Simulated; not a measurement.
## What other settings do to the phonons of BeHg2 (built on the sites of a database entry of CaHg2)

Aim: a phonon run on BeHg2 (built on the sites of a database entry of CaHg2) at the usual settings, then tests of other inputs against it.

Calculated with an electronic-structure code; DFT PBEsol, scalar-relativistic, plane waves, PAW.

The structure was built from a prototype and need not be the compound's stable phase.

### 1. Set-up

The structure is hexagonal, space group P6/mmm (No. 191). Conventional cell: a = 4.953 Å, b = 4.953 Å, c = 2.743 Å, α = 90.00°, β = 90.00°, γ = 120.00°. Nearest to Be lie 2 Be at 2.74 Å. Hg has 5 Hg at 2.74 to 2.86 Å nearest. Farther neighbours are not listed.

Coordinates:

```cif
data_structure
_symmetry_space_group_name_H-M 'P6/mmm'
_symmetry_Int_Tables_number 191
_cell_length_a 4.9531
_cell_length_b 4.9531
_cell_length_c 2.7426
_cell_angle_alpha 90.000
_cell_angle_beta 90.000
_cell_angle_gamma 120.000
_cell_volume 58.27
loop_
_atom_site_label
_atom_site_type_symbol
_atom_site_symmetry_multiplicity
_atom_site_Wyckoff_symbol
_atom_site_fract_x
_atom_site_fract_y
_atom_site_fract_z
_atom_site_occupancy
Be1 Be 1 a 0.00000 0.00000 0.00000 1
Hg1 Hg 2 d 0.33333 0.66667 0.50000 1
```

### 2. Linear response at the zone centre

The cell comes from relaxations at this level that are not shown. The zone centre comes first: it holds the modes that light can see, as far as symmetry allows. No field response is asked, since the mesh shows no gap.

input.yaml reads:

```yaml
crystal:
  lattice:
    - [4.9530874352, -3.3949e-06, 0.0]
    - [-2.4765407775, 4.2895012435, 0.0]
    - [0.0, 0.0, 2.7426324271]
  atoms:
    - { symbol: Be, position: [0.0, 0.0, 0.0] }
    - { symbol: Hg, position: [0.3333333333, 0.6666666667, 0.5] }
    - { symbol: Hg, position: [0.6666666667, 0.3333333333, 0.5] }
kpoints:
  mp_grid: { grid: [12, 12, 16] }
hamiltonian:
  xc: pbesol
scf:
  occupations: { method: methfessel_paxton, width: 0.2 }
output:
  eigenvalues: true
phonons:
  method: dfpt
```

Command:

```bash
$ dft run input.yaml --threads 8 --pin off --max-ram 14336MiB --backend cpu --events-out ev --progress --plain --runs-dir out
```

Numbers of over 12 decimals in the logs are rounded to 6 here.

The program printed:

```text
Engine: dft, x86_64-unknown-linux-gnu
Pseudopotentials: kind: paw
Pseudopotential: Be, paw, valence charge 2, recommended cutoff 420 eV (normal), Be.paw
Pseudopotential: Hg, paw, valence charge 20, recommended cutoff 420 eV (normal), Hg.paw
Functional definition: PBEsol
  exchange = pbesol_x
  correlation = pbesol_c
Crystal: 3 atoms, lattice volume = 58.271 Å³
Basis set: ecut = 420 eV, 1131 PW (Γ), exchange–correlation on 72×72×40 points (8 copies of the dense FFT grid, shifted against one another)
Bands: 26, of which v1, the nominal top of the filled ones, is band 21 counted from 1 (20 counted from 0)
Symmetry: 24 space group operations
k-points: 632 of 2304 (irreducible under 2 space group operations, time reversal used)
Non-local potential: Be, projectors of the file, l = 0: 2, l = 1: 2, l = 2: 1
Non-local potential: Hg, projectors of the file, l = 0: 3, l = 1: 2, l = 2: 2, l = 3: 1
PAW form: soft (Blöchl's): semilocal exchange-correlation on the pseudo side does not see the compensation charge
PAW frozen core: Be, regenerated for the run's functional, and the local potential with it (the file was generated under x = pbe(κ = 0.804, μ = 0.219515), c = pbe(β = 0.066725))
PAW frozen core: Hg, regenerated for the run's functional, and the local potential with it (the file was generated under x = pbe(κ = 0.804, μ = 0.219515), c = pbe(β = 0.066725))
PAW one-centre angular grid: Be, 110 points (default); XC on 64 Gauss nodes
PAW one-centre angular grid: Hg, 590 points (default); XC on 64 Gauss nodes
Initial density: superposition of atomic densities (neutral atoms: chi_scale 0, normalization atom), corrected by the library's trained network
Initial wavefunctions: pseudopotential atomic-orbital guess
Functional: x = pbesol(κ = 0.804, μ = 0.123457), c = pbesol(β = 0.046)
SCF iter   1: F=—  HF=-27424.531196 eV  |F-HF|=—  |Δ(HF+E_count)|=         —  Δρ=3.84e-3  dr2=1.12e-2  ethr=1.77e-3  ⟨swp⟩=5.1  Hψ=64209  notcnv=0
preconditioner: auto → Kerker (q_TF=auto, 2.583 Å⁻¹)  [metal: Δε(μ)=0.047 eV  Ē_g=10.484 eV  σ=0.200 eV  W_gap=0.20  n_scr=14 (ndim 8)  ℏωp=24.8 eV  f_vac=0.000  D(μ)=0.99/eV (n_scr^D=6)]
SCF iter   2: F=—  HF=-27424.530632 eV  |F-HF|=—  |Δ(HF+E_count)|=   5.65e-4  S|Δr|=    0.00e0  Δρ=2.24e-3  dr2=4.86e-3  ethr=2.66e-5  ⟨swp⟩=2.1  Hψ=26784  notcnv=0
SCF iter   3: F=—  HF=-27424.529370 eV  |F-HF|=—  |Δ(HF+E_count)|=   1.26e-3  S|Δr|=    0.00e0  Δρ=4.67e-4  dr2=3.47e-4  ethr=1.16e-5  ⟨swp⟩=1.8  Hψ=17458  notcnv=0
SCF iter   4: F=—  HF=-27424.529277 eV  |F-HF|=—  |Δ(HF+E_count)|=   9.34e-5  S|Δr|=    0.00e0  Δρ=1.37e-4  dr2=4.93e-6  ethr=8.25e-7  ⟨swp⟩=1.9  Hψ=17437  notcnv=0
SCF iter   5: F=—  HF=-27424.529282 eV  |F-HF|=—  |Δ(HF+E_count)|=   5.33e-6  S|Δr|=    0.00e0  Δρ=2.51e-5  dr2=3.07e-7  ethr=1.17e-8  ⟨swp⟩=2.5  Hψ=26963  notcnv=0
SCF iter   6: F=—  HF=-27424.529281 eV  |F-HF|=—  |Δ(HF+E_count)|=   1.36e-6  S|Δr|=    0.00e0  Δρ=6.80e-6  dr2=2.48e-8  ethr=7.32e-10  ⟨swp⟩=1.1  Hψ=16235  notcnv=0
SCF iter   7: F=—  HF=-27424.529281 eV  |F-HF|=—  |Δ(HF+E_count)|=  3.86e-10  S|Δr|=    0.00e0  Δρ=8.48e-7  dr2=4.70e-10  ethr=5.91e-11  ⟨swp⟩=1.6  Hψ=18306  notcnv=0
SCF iter   8: F=—  HF=-27424.529281 eV  |F-HF|=—  |Δ(HF+E_count)|=  5.82e-11  S|Δr|=    0.00e0  Δρ=1.50e-7  dr2=1.35e-11  ethr=1.12e-12  ⟨swp⟩=2.6  Hψ=25618  notcnv=0
SCF iter   9: F=-27424.529281 eV  HF=-27424.529281 eV  |F-HF|=3.64e-12  |Δ(HF+E_count)|=  3.64e-12  S|Δr|=    0.00e0  Δρ=3.40e-8  dr2=8.48e-13  ethr=1.00e-12  ⟨swp⟩=6.6  Hψ=67628  notcnv=0
the search or the solves at the SCF's close seem to have found levels that the self-consistency loop had missed (the run counts 2). By its estimate they hold under 1e-12 electrons; where the run keeps them, the occupations were computed again with them
SCF 1 converged in 9 iterations: F = -27424.529281 eV  dr2 = 8.48e-13
  greatest PAW one-centre occupation: 1.000 electrons in one spin orbital (limit 2), on the Hg atom at site 2 (counted from 0), in its partial waves of l = 0
DFPT response loops at Γ: preconditioner auto → Kerker (q_TF=auto, 2.583 Å⁻¹) (partly filled bands, converged f_vac=0.000); β = 1.00, the filter's whole step (`scf.mixing.beta` (0.50) is not read by the response loops under this deck's `scf.mixing.preconditioner`; to damp them name `kerker` or `kerker_dos`, under which they read `scf.mixing.beta`, and type it under 1.00, their step now; both keys bind the ground state too); Broyden in place of MSR1
SCF converged after 9 iterations
Stability not checked: this state was not tested for a lower state beside it, because cold or Methfessel-Paxton smearing, or corrected tetrahedra, fill the levels in a way that the test cannot read (fill_not_monotonic; see scf.lower_state_search)
Free energy (F): -27424.529281 eV
Harris-Foulkes:  -27424.529281 eV  (|F-HF|=3.64e-12)
Internal energy: -27424.529369 eV  (E = F + TS)
E sigma→0 (E₀):  -27424.529303 eV
Entropy (-TS):   0.000088 eV (0.029 meV/atom)
Fermi energy:    13.417056 eV
Step filling:    the computed levels leave a gap of 0.0000 eV = 0.0 smearing widths at the electron count; against every level under it full and every level over it empty, smearing changes F+E_penalty+E_count by -0.453 meV and its σ→0 estimate by -0.475 meV
--- Per-component energies (eV) ---
  E_band       = -836.006136
  E_kinetic    = 1223.657607
  E_local      = -6105.802004  (includes V_loc(G=0)·N_el)
  E_nonlocal   = 154.652555
  E_hartree    = 2660.792778
  E_xc         = -456.642567
  E_vxc        = -543.238903  (∫ρ·V_xc dr)
  E_paw        = -19657.053348  (= ΣΔE_a)
  E_vpaw       = -886.862680  (= ΣTr[D̂ρ^β])
  E_aug_tail   = 0.001788  (compensation charges beyond the density's cutoff)
  E_ewald      = -5244.803012
  E_core_change = 0.666834  (= ΣΔE_core)
  E_smearing   = 0.000088  (= −TS)
  E_closure    = 0.000000  (closes the sum)
  Σ components = -27424.529281   (vs F -27424.529281, Δ=0.00e0)
--- Band table (eV; the first three rows and the last of 632) ---
  k-point 0: bands = [... 17 lower, 7.2110, 7.2110, 12.9296, 13.0081, 13.9739, 13.9739, 14.2145, 14.2145, ... 1 higher]
  k-point 1: bands = [... 17 lower, 7.1552, 7.1552, 12.9728, 13.0493, 14.1225, 14.1225, 14.2868, 14.2868, ... 1 higher]
  k-point 2: bands = [... 17 lower, 7.0020, 7.0020, 13.1039, 13.1778, 14.4971, 14.4971, 14.5417, 14.5417, ... 1 higher]
  k-point 631: bands = [... 17 lower, 7.7239, 11.5078, 12.1315, 13.2878, 13.6350, 14.2772, 14.7941, 18.3142, ... 1 higher]
--- Phonons (Γ-DFPT): 4 representative perturbations + reference, on 632 of 2304 k-points (Σ response iterations 12) ---
  k mesh reduced under 2 symmetry operations, with k and −k counted as one. Each operation leaves every solved perturbation unchanged. A smaller set is not used because it would not reduce the number of displacements times k-points to solve
  ASR residual: 3.660e-5 → 0.000e0 eV/Å²; symmetrization residual: 4.988e-4 eV/Å²
  ASR residual per site (eV/Å²): 2.79e-5 3.66e-5 3.66e-5
  Γ frequencies (cm⁻¹): -119.16 -119.16 -91.31 -23.60 0.00 0.00 0.00 105.39 105.39
  non-analytic LO–TO correction: not included (Born effective charges unavailable; polar crystals: no LO–TO splitting at Γ)
```

The job ended after 26 s (8 threads of AMD EPYC 9R45, shared host; peak memory 2.5 GiB; 2.9 min of CPU time).

Numbers from this step:

```yaml
volume_per_atom: 19.42 Å³
gap_on_the_k_mesh: 0 eV
sum_rule_residual_before_enforcement: 3.66e-5 eV/Å²
point_group: 6/mmm
highest_optical_mode_at_the_zone_centre_no_lo_to_term: 105.4 cm⁻¹
lowest_optical_zone_centre_mode: -119.2 cm⁻¹
```

Patterns of degenerate modes are one choice out of their space. The modes at Γ (shares of kinetic energy by element, %) (negative means imaginary):

| mode | frequency (cm⁻¹) | symmetry | Be % | Hg % |
| --- | --- | --- | --- | --- |
| 1 | -119.2 | E1u | 98 | 2 |
| 2 | -119.2 | E1u | 98 | 2 |
| 3 | -91.3 | A2u | 98 | 2 |
| 4 | -23.6 | B1g | 0 | 100 |
| 5 | 0.0 | acoustic | 2 | 98 |
| 6 | 0.0 | acoustic | 2 | 98 |
| 7 | 0.0 | acoustic | 2 | 98 |
| 8 | 105.4 | E2g | 0 | 100 |
| 9 | 105.4 | E2g | 0 | 100 |

Displacements in mode 2 (-119.2 cm⁻¹), the largest set to 1:
```
Be1  0.00  1.00  0.00
Hg2  0.00 -0.02  0.00
Hg3  0.00 -0.02  0.00
```

Displacements in mode 4 (-23.6 cm⁻¹), the largest set to 1:
```
Be1  0.00  0.00  0.00
Hg2  0.00  0.00 -1.00
Hg3  0.00  0.00  1.00
```

Before it was imposed, the acoustic sum rule was missed by 3.7e-5 eV/Å². Small misses are needed for a sound result but don't prove that mesh and cutoff are converged. The lowest optical mode is imaginary, 119.2i cm⁻¹, so the energy falls along it.

### 3. Response at finite wavevector

Stability and thermal properties need the whole zone. Linear response on a 3×3×4 q mesh gives force constants as far as a supercell of that size would.

input.yaml, as its differences from that of step 2:

```diff
@@ -19 +19,9 @@
   method: dfpt
+  qmesh: [3, 3, 4]
+  temperatures: { t_max: 1000, t_step: 50 }
+  qpath:
+    path:
+      - [[0.0, 0.0, 0.0], [0.5, 0.0, 0.0], [0.33333333, 0.33333333, 0.0], [0.0, 0.0, 0.0], [0.0, 0.0, 0.5], [0.5, 0.0, 0.5], [0.33333333, 0.33333333, 0.5], [0.0, 0.0, 0.5]]
+      - [[0.5, 0.0, 0.5], [0.5, 0.0, 0.0]]
+      - [[0.33333333, 0.33333333, 0.5], [0.33333333, 0.33333333, 0.0]]
+    npoints: 10
```

The program printed:

```text
Warning: phonons: the dynamical matrix that this run interpolates holds no multipole term above the dipole-dipole one, and a site of this crystal is no centre of inversion, so its interpolated transverse optical and acoustic branches and sound speeds can stay off near Gamma, and the density of states and the thermodynamics with them. What a run solves at a wave vector of phonons.qpoints, Gamma apart, where the deck admits one, is free of this, and under fd what a larger phonons.supercell samples
[...]
Crystal: 3 atoms, lattice volume = 58.271 Å³
Basis set: ecut = 420 eV, 1131 PW (Γ), exchange–correlation on 72×72×40 points (8 copies of the dense FFT grid, shifted against one another)
Bands: 26, of which v1, the nominal top of the filled ones, is band 21 counted from 1 (20 counted from 0)
Symmetry: 24 space group operations
k-points: 171 of 2304
[...]
SCF iter   1: F=—  HF=-27424.531208 eV  |F-HF|=—  |Δ(HF+E_count)|=         —  Δρ=3.84e-3  dr2=1.12e-2  ethr=1.77e-3  ⟨swp⟩=5.2  Hψ=17386  notcnv=0
[...]
SCF iter   9: F=-27424.529281 eV  HF=-27424.529281 eV  |F-HF|=7.28e-12  |Δ(HF+E_count)|=  3.64e-12  S|Δr|=    0.00e0  Δρ=3.65e-8  dr2=1.01e-12  ethr=1.00e-12  ⟨swp⟩=6.6  Hψ=18343  notcnv=0
[...]
SCF 1 converged in 9 iterations: F = -27424.529281 eV  dr2 = 1.01e-12
[...]
iter 1 solved again at ethr=4.78e-8 eV; its pass at ethr=3.10e-3 eV (dr2=2.01e-5 eV) is discarded
SCF iter   1: F=—  HF=-27424.529281 eV  |F-HF|=—  |Δ(HF+E_count)|=         —  Δρ=1.90e-7  dr2=1.11e-11  ethr=4.78e-8  ⟨swp⟩=3.0  Hψ=29403  notcnv=0
eigensolver tolerance schedule: the retry pair's looser diagonalisation over-reported the residual by 1801102.02 of it (diagonalisation noise at an unbounded share of the residual, at the tolerance the schedule requests for it); recorded, not acted on — ethr = c·dr2/N_el stays at c = 1.0e-1
[...]
SCF iter   2: F=—  HF=-27424.529281 eV  |F-HF|=—  |Δ(HF+E_count)|=   2.99e-7  S|Δr|=    0.00e0  Δρ=7.78e-8  dr2=2.05e-12  ethr=1.00e-12  ⟨swp⟩=3.5  Hψ=18852  notcnv=0
SCF iter   3: F=-27424.529281 eV  HF=-27424.529281 eV  |F-HF|=2.18e-11  |Δ(HF+E_count)|=  7.28e-12  S|Δr|=    0.00e0  Δρ=5.47e-8  dr2=1.17e-12  ethr=1.00e-12  ⟨swp⟩=1.0  Hψ=9576  notcnv=0
SCF 2 converged in 3 iterations: F = -27424.529281 eV  dr2 = 1.17e-12
phonons: the bands overlap, so this run is a metal and interpolates without the dipole-dipole term. If the crystal is really an insulator or semiconductor, its LO-TO splitting is missing
NSCF: frozen V_eff on 171 k-points
[...]
DFPT response loops at q = (0, 0, 0) (fractional): preconditioner auto → Kerker (q_TF=auto, 2.583 Å⁻¹) (partly filled bands, converged f_vac=0.000); β = 1.00, the filter's whole step (`scf.mixing.beta` (0.50) is not read by the response loops under this deck's `scf.mixing.preconditioner`; to damp them name `kerker` or `kerker_dos`, under which they read `scf.mixing.beta`, and type it under 1.00, their step now; both keys bind the ground state too); Broyden in place of MSR1
[...]
SCF converged after 9 iterations
[...]
Free energy (F): -27424.529281 eV
[...]
Internal energy: -27424.529369 eV  (E = F + TS)
E sigma→0 (E₀):  -27424.529303 eV
Entropy (-TS):   0.000088 eV (0.029 meV/atom)
Fermi energy:    13.417056 eV
[...]
--- Band table (eV; the first three rows and the last of 171) ---
  k-point 0: bands = [... 17 lower, 7.2110, 7.2110, 12.9296, 13.0081, 13.9739, 13.9739, 14.2145, 14.2145, ... 1 higher]
  k-point 1: bands = [... 17 lower, 7.1552, 7.1552, 12.9728, 13.0493, 14.1225, 14.1225, 14.2868, 14.2868, ... 1 higher]
  k-point 2: bands = [... 17 lower, 7.0020, 7.0020, 13.1039, 13.1778, 14.4971, 14.4971, 14.5417, 14.5417, ... 1 higher]
  k-point 170: bands = [... 17 lower, 7.4449, 11.8351, 12.9421, 12.9421, 13.2020, 13.2020, 14.4785, 19.1779, ... 1 higher]
--- Phonons (Γ-DFPT): 4 representative perturbations + reference (Σ response iterations 12) ---
  ASR residual: 2.955e-5 → 0.000e0 eV/Å²; symmetrization residual: 1.724e-6 eV/Å²
  ASR residual per site (eV/Å²): 2.74e-5 2.96e-5 2.96e-5
  Γ frequencies (cm⁻¹): -119.16 -119.16 -91.31 -23.60 0.00 0.00 0.00 105.39 105.39
--- Phonons (arbitrary-q DFPT): 9 irreducible q on the 3×3×4 mesh ---
  q = [0.0000, 0.0000, 0.0000] (star 1, of the zone-centre solve; hermiticity 8.19e-7, symmetrization 3.34e-8): -119.16 -119.16 -91.31 -23.60 0.00 0.00 0.00 105.39 105.39
  q = [0.0000, 0.0000, 0.2500] (star 2, 4 solved perturbations in 2976 linear systems a pass and spin channel, the states on 1184 of 2304 k-point pairs; hermiticity 4.18e-7, symmetrization 4.50e-8): -157.00 -133.92 -133.92 -26.02 -26.02 94.59 94.59 100.50 112.31
[...]
sum rule: each row above includes the acoustic sum rule's correction from the zone centre's row sums; it moved no ω² by more than (0.91 cm⁻¹)²
  mesh force constants: q→R imaginary residual 1.24e-16; ASR residual 2.955e-5 → 0.000e0 eV/Å²; symmetrization residual 8.882e-15 eV/Å²
  interpolated dispersion: 93 rows × 9 modes
  density of states and harmonic sums: on the 15×15×24 q-mesh, interpolated from the force constants of a 3×3×4 supercell (no non-analytic term)
  largest difference from the sums on the solved wave vectors: F 1.13e-1 eV, S 1.44e-4 and C_V 3.22e-5 eV/K
  zero-point energy: 0.025131 eV/cell   skipped modes (ω ≤ 0): 1586, of them read as no rigid motion or as one in doubt: 1583 (4.411e0 modes/cell left out, lowest -173.12 cm⁻¹)   left out of the sums: 4.90e-1 of the cell's modes: C_V's classical limit lies that fraction below 3 k_B per atom; for a crystal, a wire or a layer, F and S can be off by more, and a phonons.interpolated_qmesh denser along its periods is the remedy for the sampling
```

The job ended after 6.8 min (8 threads; peak memory 6.8 GiB).

Numbers from this step:

```
sum-rule residual before enforcement                    : 2.96e-5 eV/Å²
lowest frequency on the path                            : -173.1 cm⁻¹
highest frequency on the path or at a solved wavevector : 165.8 cm⁻¹
lowest mode on the q mesh (acoustic modes at Γ apart)   : -173.1 cm⁻¹
```

Frequencies (cm⁻¹) solved at each irreducible wavevector; negative means imaginary. Frequencies by wavevector, by row:

| q in reciprocal lattice units | star | mode 1 | mode 2 | mode 3 | mode 4 | mode 5 | mode 6 | mode 7 | mode 8 | mode 9 |
| --- | --- | --- | --- | --- | --- | --- | --- | --- | --- | --- |
| 0 0 0 | 1 | -119.2 | -119.2 | -91.3 | -23.6 | 0 | 0 | 0 | 105.4 | 105.4 |
| 0 0 0.25 | 2 | -157 | -133.9 | -133.9 | -26 | -26 | 94.6 | 94.6 | 100.5 | 112.3 |
| 0 0 -0.5 | 1 | -165.4 | -149.6 | -149.6 | -45 | -45 | 84 | 84 | 150.7 | 165.8 |
| 0 0.3333 0 | 6 | -139.5 | -128.7 | -84.8 | -35.2 | -23.3 | -13.6 | 40.2 | 97 | 111.4 |
| 0 0.3333 0.25 | 12 | -149.5 | -137.3 | -109.6 | -44.6 | 23.8 | 85.9 | 100.7 | 105 | 111.2 |
| 0 0.3333 -0.5 | 6 | -158 | -147.3 | -78.1 | -54.4 | -16.9 | 78.3 | 87.8 | 153.9 | 162.9 |
| 0.3333 0.3333 0 | 2 | -134 | -134 | -87.1 | -48.4 | -23.5 | -23.5 | 77.3 | 77.3 | 113.5 |
| 0.3333 0.3333 0.25 | 4 | -142.9 | -114.9 | -114.9 | -53.6 | 63.2 | 63.2 | 105.2 | 108.1 | 108.1 |
| 0.3333 0.3333 -0.5 | 2 | -173.1 | -83.2 | -83.2 | -54.9 | 53.7 | 53.7 | 94.7 | 158.8 | 158.8 |

Symmetry leaves 9 wavevectors to solve. The lowest mode among them, the acoustic zeros apart, lies at q = (0.333, 0.333, -0.5) and is imaginary, 173.1i cm⁻¹, so the energy falls along it.

(Continued in part 2 of 2.)

[Logs are printed without paths, hosts, clocks, repeated set-up lines and the standing remarks that a program may print on its own settings, such as how far it seeks lower states.]

[Hosts, paths, dates, database ids (printed as entryN), source tags and the programs' standing remarks are cut or masked in the printed files.]
